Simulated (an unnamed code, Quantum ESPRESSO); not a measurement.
# honeycomb BAs, 1 layer in an electric field, part 2 of 6

Aim: how honeycomb BAs, 1 layer screens a field along its normal, and what the field does to its bands.

Quantum ESPRESSO 7.5; plane-wave DFT, vdW-DF-cx, GBRV ultrasoft pseudopotentials made under PBE; geometry and cross-check by the unnamed code with PAW datasets.

So far: The structure; Geometry from the unnamed code.

## (3) SCF with pw.x: no field

The zero-field run is the reference. tefield and dipfield are on already, so that all runs share k-points and boundary.

Level of this step: plane-wave DFT, vdW-DF-cx, GBRV ultrasoft pseudopotentials made under PBE (Quantum ESPRESSO 7.5). input_dft overrides the functional of the files.

File f0.in:

```
&control
  prefix = 'f0'
  outdir = './out'
  pseudo_dir = './pseudo'
  calculation = 'scf'
  tprnfor = .true.
  tefield = .true.
  dipfield = .true.
/
&system
  ibrav = 0
  nat = 2
  ntyp = 2
  ecutwfc = 40
  ecutrho = 200
  input_dft = 'vdw-df-cx'
  occupations = 'smearing'
  smearing = 'fd'
  degauss = 0.004
  edir = 3
  emaxpos = 0.97
  eopreg = 0.04
  eamp = 0.0
/
&electrons
  conv_thr = 1e-09
  mixing_beta = 0.4
  electron_maxstep = 120
  mixing_mode = 'plain'
/
ATOMIC_SPECIES
  As  74.9216  as_pbe_v1.uspp.F.UPF
  B   10.8100  b_pbe_v1.4.uspp.F.UPF
CELL_PARAMETERS angstrom
  3.38418207329929 -0.00000000000000 0.00000000000000
  -1.69209103664964 2.93078764650908 0.00000000000000
  0.00000000000000 0.00000000000000 17.00000000000000
ATOMIC_POSITIONS crystal
  As  0.666666666667 0.333333333333 0.500000040287
  B   0.333333333333 0.666666666667 0.499999959713
K_POINTS automatic
  12 12 1 0 0 0
```

Started as:

```bash
$ OMP_NUM_THREADS=1 mpirun -n 4 pw.x -nk 4 -in f0.in > f0.out
```

Log:

```text
Program PWSCF v.7.5 starts
[citation notice left out]

     Parallel version (MPI & OpenMP), running on       4 processor cores
     Number of MPI processes:                 4
     Threads/MPI process:                     1

     MPI processes distributed on     1 nodes
[...]
Current dimensions of program PWSCF are:
     Max number of different atomic species (ntypx) = 10
     Max number of k-points (npk) =  40000
     Max angular momentum in pseudopotentials (lmaxx) =  4
     Presently no symmetry can be used with electric field

     IMPORTANT: XC functional enforced from input :
     Exchange-correlation= VDW-DF-CX
                           (   1   4  27   0   1   0   0)
     Any further DFT definition will be discarded
     Please, verify this is what you really want

     K-points division:     npool     =       4
     Subspace diagonalization in iterative solution of the eigenvalue problem:
     a serial algorithm will be used

     G-vector sticks info
     --------------------
     sticks:   dense  smooth     PW     G-vecs:    dense   smooth      PW
     Sum         559     451    151                54295    38847    7557

     Using Slab Decomposition

     bravais-lattice index     =            0
     lattice parameter (alat)  =       6.3952  a.u.
     unit-cell volume          =    1137.8463 (a.u.)^3
     number of atoms/cell      =            2
     number of atomic types    =            2
     number of electrons       =         8.00
     number of Kohn-Sham states=            8
     kinetic-energy cutoff     =      40.0000  Ry
     charge density cutoff     =     200.0000  Ry
     scf convergence threshold =      1.0E-09
     mixing beta               =       0.4000
     number of iterations used =            8  plain     mixing
     Exchange-correlation= VDW-DF-CX
                           (   1   4  27   0   1   0   0)

     celldm(1)=   6.395177  celldm(2)=   0.000000  celldm(3)=   0.000000
     celldm(4)=   0.000000  celldm(5)=   0.000000  celldm(6)=   0.000000

     crystal axes: (cart. coord. in units of alat)
               a(1) = (   1.000000  -0.000000   0.000000 )
               a(2) = (  -0.500000   0.866025   0.000000 )
               a(3) = (   0.000000   0.000000   5.023370 )

     reciprocal axes: (cart. coord. in units 2 pi/alat)
               b(1) = (  1.000000  0.577350 -0.000000 )
               b(2) = (  0.000000  1.154701 -0.000000 )
               b(3) = ( -0.000000 -0.000000  0.199070 )

     PseudoPot. # 1 for As read from file:
     ./pseudo/as_pbe_v1.uspp.F.UPF
     Pseudo is Ultrasoft + core correction, Zval =  5.0
     Generated by new atomic code, or converted to UPF format
     Using radial grid of  875 points,  6 beta functions with:
                l(1) =   0
                l(2) =   0
                l(3) =   1
                l(4) =   1
                l(5) =   2
                l(6) =   2
     Q(r) pseudized with  8 coefficients,  rinner =    1.300   1.300   1.300
                                                       1.300   1.300

     PseudoPot. # 2 for B  read from file:
     ./pseudo/b_pbe_v1.4.uspp.F.UPF
     Pseudo is Ultrasoft + core correction, Zval =  3.0
     Generated by new atomic code, or converted to UPF format
     Using radial grid of  781 points,  4 beta functions with:
                l(1) =   0
                l(2) =   0
                l(3) =   1
                l(4) =   1
     Q(r) pseudized with  8 coefficients,  rinner =    1.100   1.100   1.100

     atomic species   valence    mass     pseudopotential
     As                5.00    74.92160     As( 1.00)
     B                 3.00    10.81000     B ( 1.00)

     No symmetry found

   Cartesian axes

     site n.     atom                  positions (alat units)
         1        As     tau(   1) = (   0.5000000   0.2886751   2.5116854  )
         2        B      tau(   2) = (  -0.0000000   0.5773503   2.5116850  )

     number of k points=    74  Fermi-Dirac smearing, width (Ry)=  0.0040
                       cart. coord. in units 2pi/alat
        k(    1) = (   0.0000000   0.0000000   0.0000000), wk =   0.0138889
        k(    2) = (   0.0000000   0.0962250   0.0000000), wk =   0.0277778
        k(    3) = (   0.0000000   0.1924501   0.0000000), wk =   0.0277778
        k(    4) = (   0.0000000   0.2886751   0.0000000), wk =   0.0277778
        k(    5) = (   0.0000000   0.3849002   0.0000000), wk =   0.0277778
        k(    6) = (   0.0000000   0.4811252   0.0000000), wk =   0.0277778
        k(    7) = (   0.0000000  -0.5773503   0.0000000), wk =   0.0138889
        k(    8) = (   0.0833333   0.0481125   0.0000000), wk =   0.0277778
        k(    9) = (   0.0833333   0.1443376   0.0000000), wk =   0.0277778
        k(   10) = (   0.0833333   0.2405626   0.0000000), wk =   0.0277778
[...]
k(   74) = (  -0.5000000  -0.8660254   0.0000000), wk =   0.0138889

     Dense  grid:    54295 G-vectors     FFT dimensions: (  30,  30, 150)

     Smooth grid:    38847 G-vectors     FFT dimensions: (  25,  25, 135)

     Initial potential from superposition of free atoms

     starting charge       7.9995, renormalised to       8.0000

     negative rho (up, down):  7.955E-05 0.000E+00

     %%%%%%%%%%%%%%%%%%%%%%%%%%%%%%%%%%%%%%%%%%%%%%%%%%%%%%%%%%%%%%%%%%%%%%%%
     %                                                                      %
     % You are using vdW-DF, which was implemented by the Thonhauser group. %
     % Please cite the following two papers that made this development      %
     % possible and the two reviews that describe the various versions:     %
     %                                                                      %
     %   T. Thonhauser et al., PRL 115, 136402 (2015).                      %
     %   T. Thonhauser et al., PRB 76, 125112 (2007).                       %
     %   K. Berland et al., Rep. Prog. Phys. 78, 066501 (2015).             %
     %   D.C. Langreth et al., J. Phys.: Condens. Matter 21, 084203 (2009). %
     %                                                                      %
     % If you are calculating stress with vdW-DF, please also cite:         %
     %                                                                      %
     %   R. Sabatini et al., J. Phys.: Condens. Matter 24, 424209 (2012).   %
     %                                                                      %
[...]
c_bands:  1 eigenvalues not converged
[...]
negative rho (up, down):  1.815E-04 0.000E+00

[...]
Dipole               -0.0001 Ry au,         -0.0001 Debye
[...]
total energy              =     -46.31836541 Ry
     estimated scf accuracy    <       0.00004123 Ry

     iteration #  6     ecut=    40.00 Ry     beta= 0.40
[...]
negative rho (up, down):  1.847E-04 0.000E+00

[...]
Dipole               -0.0001 Ry au,         -0.0001 Debye
[...]
total energy              =     -46.31838360 Ry
     estimated scf accuracy    <       0.00000097 Ry

     iteration #  7     ecut=    40.00 Ry     beta= 0.40
[...]
negative rho (up, down):  1.874E-04 0.000E+00

[...]
Dipole                0.0000 Ry au,          0.0001 Debye
[...]
total energy              =     -46.31838557 Ry
     estimated scf accuracy    <       0.00000127 Ry

     iteration #  8     ecut=    40.00 Ry     beta= 0.40
[...]
negative rho (up, down):  1.893E-04 0.000E+00

[...]
Dipole               -0.0000 Ry au,         -0.0001 Debye
[...]
total energy              =     -46.31838550 Ry
     estimated scf accuracy    <       0.00000081 Ry

     iteration #  9     ecut=    40.00 Ry     beta= 0.40
[...]
negative rho (up, down):  1.901E-04 0.000E+00

[...]
Dipole               -0.0000 Ry au,         -0.0000 Debye
[...]
total energy              =     -46.31838551 Ry
     estimated scf accuracy    <       0.00000055 Ry

     iteration # 10     ecut=    40.00 Ry     beta= 0.40
[...]
negative rho (up, down):  1.906E-04 0.000E+00

[...]
Dipole               -0.0000 Ry au,         -0.0000 Debye
[...]
total energy              =     -46.31838554 Ry
     estimated scf accuracy    <       0.00000057 Ry

     iteration # 11     ecut=    40.00 Ry     beta= 0.40
[...]
negative rho (up, down):  1.909E-04 0.000E+00

[...]
Dipole               -0.0000 Ry au,         -0.0000 Debye
[...]
total energy              =     -46.31838556 Ry
     estimated scf accuracy    <       0.00000059 Ry

     iteration # 12     ecut=    40.00 Ry     beta= 0.40
[...]
negative rho (up, down):  1.911E-04 0.000E+00

[...]
Dipole               -0.0000 Ry au,         -0.0000 Debye
[...]
total energy              =     -46.31838556 Ry
     estimated scf accuracy    <       0.00000057 Ry

     iteration # 13     ecut=    40.00 Ry     beta= 0.40
[...]
negative rho (up, down):  1.912E-04 0.000E+00

[...]
Dipole               -0.0000 Ry au,         -0.0000 Debye
[...]
total energy              =     -46.31838557 Ry
     estimated scf accuracy    <       0.00000056 Ry

     iteration # 14     ecut=    40.00 Ry     beta= 0.40
[...]
negative rho (up, down):  1.913E-04 0.000E+00

[...]
Dipole               -0.0000 Ry au,         -0.0000 Debye
[...]
total energy              =     -46.31838556 Ry
     estimated scf accuracy    <       0.00000054 Ry

     iteration # 15     ecut=    40.00 Ry     beta= 0.40
[...]
negative rho (up, down):  1.914E-04 0.000E+00

[...]
Dipole               -0.0000 Ry au,         -0.0000 Debye
[...]
total energy              =     -46.31838523 Ry
     estimated scf accuracy    <       0.00000053 Ry

     iteration # 16     ecut=    40.00 Ry     beta= 0.40
[...]
negative rho (up, down):  1.914E-04 0.000E+00

[...]
Dipole               -0.0000 Ry au,         -0.0000 Debye
[...]
total energy              =     -46.31838526 Ry
     estimated scf accuracy    <          1.1E-09 Ry

     iteration # 17     ecut=    40.00 Ry     beta= 0.40
[...]
negative rho (up, down):  1.914E-04 0.000E+00

[...]
Dipole               -0.0000 Ry au,         -0.0000 Debye
[...]
End of self-consistent calculation

          k = 0.0000 0.0000 0.0000 (  4889 PWs)   bands (ev):

   -16.7028  -6.7715  -4.4040  -4.4040   0.4969   0.9184   1.4843   1.9694

          k = 0.0000 0.0962 0.0000 (  4877 PWs)   bands (ev):

   -16.6070  -6.6629  -5.0379  -4.6128   0.6156   1.0769   1.6015   2.2381

          k = 0.0000 0.1925 0.0000 (  4875 PWs)   bands (ev):

   -16.3231  -6.4141  -6.3403  -5.0969   0.7962   0.9885   1.9468   2.7411

          k = 0.0000 0.2887 0.0000 (  4881 PWs)   bands (ev):

   -15.8644  -7.9555  -5.8146  -5.6289   0.3614   1.5662   1.8492   2.5933

          k = 0.0000 0.3849 0.0000 (  4879 PWs)   bands (ev):

   -15.2678  -9.4036  -6.0697  -5.1157  -0.0205   0.4587   2.3839   3.3832

          k = 0.0000 0.4811 0.0000 (  4855 PWs)   bands (ev):

   -14.6449 -10.5607  -6.3531  -4.3401  -0.7868  -0.2663   3.4167   4.4053

[...]
the Fermi energy is    -2.4691 ev

!    total energy              =     -46.31838524 Ry
     estimated scf accuracy    <          7.8E-10 Ry
     smearing contrib. (-TS)   =      -0.00000128 Ry
     internal energy E=F+TS    =     -46.31838396 Ry

     The total energy is F=E-TS. E is the sum of the following terms:
     one-electron contribution =     -89.06834495 Ry
     hartree contribution      =      45.78129310 Ry
     xc contribution           =     -34.18441820 Ry
     ewald contribution        =      31.15308609 Ry
     electric field correction =       0.00000000 Ry

     convergence has been achieved in  17 iterations

     negative rho (up, down):  1.914E-04 0.000E+00

     Forces acting on atoms (cartesian axes, Ry/au):

     atom    1 type  1   force =     0.00000010   -0.00000009   -0.00000011
     atom    2 type  2   force =    -0.00000010    0.00000009    0.00000011

     Total force =     0.000000     Total SCF correction =     0.000002
     SCF correction compared to forces is large: reduce conv_thr to get better values

[...]
=------------------------------------------------------------------------------=
   JOB DONE.
=------------------------------------------------------------------------------=
[...]
[key lines of the parts left out:]
Dipole field         -0.0000 Ry au,
```

Numbers from this step:

| Item | Value |
| --- | --- |
| free energy | -630.1937 eV |
| Fermi energy | -2.469 eV |
| dipole along the normal | 0 e·Å |
| valence top, on the run's zero | -2.865 eV |
| conduction bottom, on the run's zero | -2.074 eV |
| gap by band count | 0.7912 eV |

The run needed 17 iterations to bring the estimated error under 1e-09 Ry.

## (4) Electrostatic potential

plot_num = 11 writes the bare and Hartree potential. It leaves out exchange and correlation, which fade slowly, so it flattens close to the surface.

File f0.pot.in:

```
&inputpp
  prefix = 'f0'
  outdir = './out'
  filplot = 'f0.pot.dat'
  plot_num = 11
/
```

Started as:

```bash
$ OMP_NUM_THREADS=1 mpirun -n 4 pp.x -in f0.pot.in > f0.pot.out
```

Numbers from this step:

```
slope of the potential above                                          : 6.93e-5 eV/Å
upper vacuum line continued to the top atoms, over the valence top    : 5.014 eV
slope of the potential below                                          : -7.21e-5 eV/Å
lower vacuum line continued to the bottom atoms, over the valence top : 5.014 eV
vacuum level at the upper face over the valence top of the mesh       : 5.015 eV
vacuum level at the lower face over the valence top of the mesh       : 5.015 eV
```

The vacuum is flat to 0.1 meV/Å, so its level is well defined. Inside the slab the curve depends on the local part of the pseudopotentials; only the vacuum level has a meaning of its own.

(Continued in part 3 of 6.)

[Logs are printed without paths, hosts, clocks, repeated set-up lines and the standing remarks that a program may print on its own settings, such as how far it seeks lower states.]

[Hosts, paths, dates, database ids (printed as entryN), source tags and the programs' standing remarks are cut or masked in the printed files.]

[Maps of the electrostatic potential energy from the unnamed code leave out the sawtooth potential of an applied field or a dipole correction, so their vacuum need not be flat; planar profiles and work functions include it.]
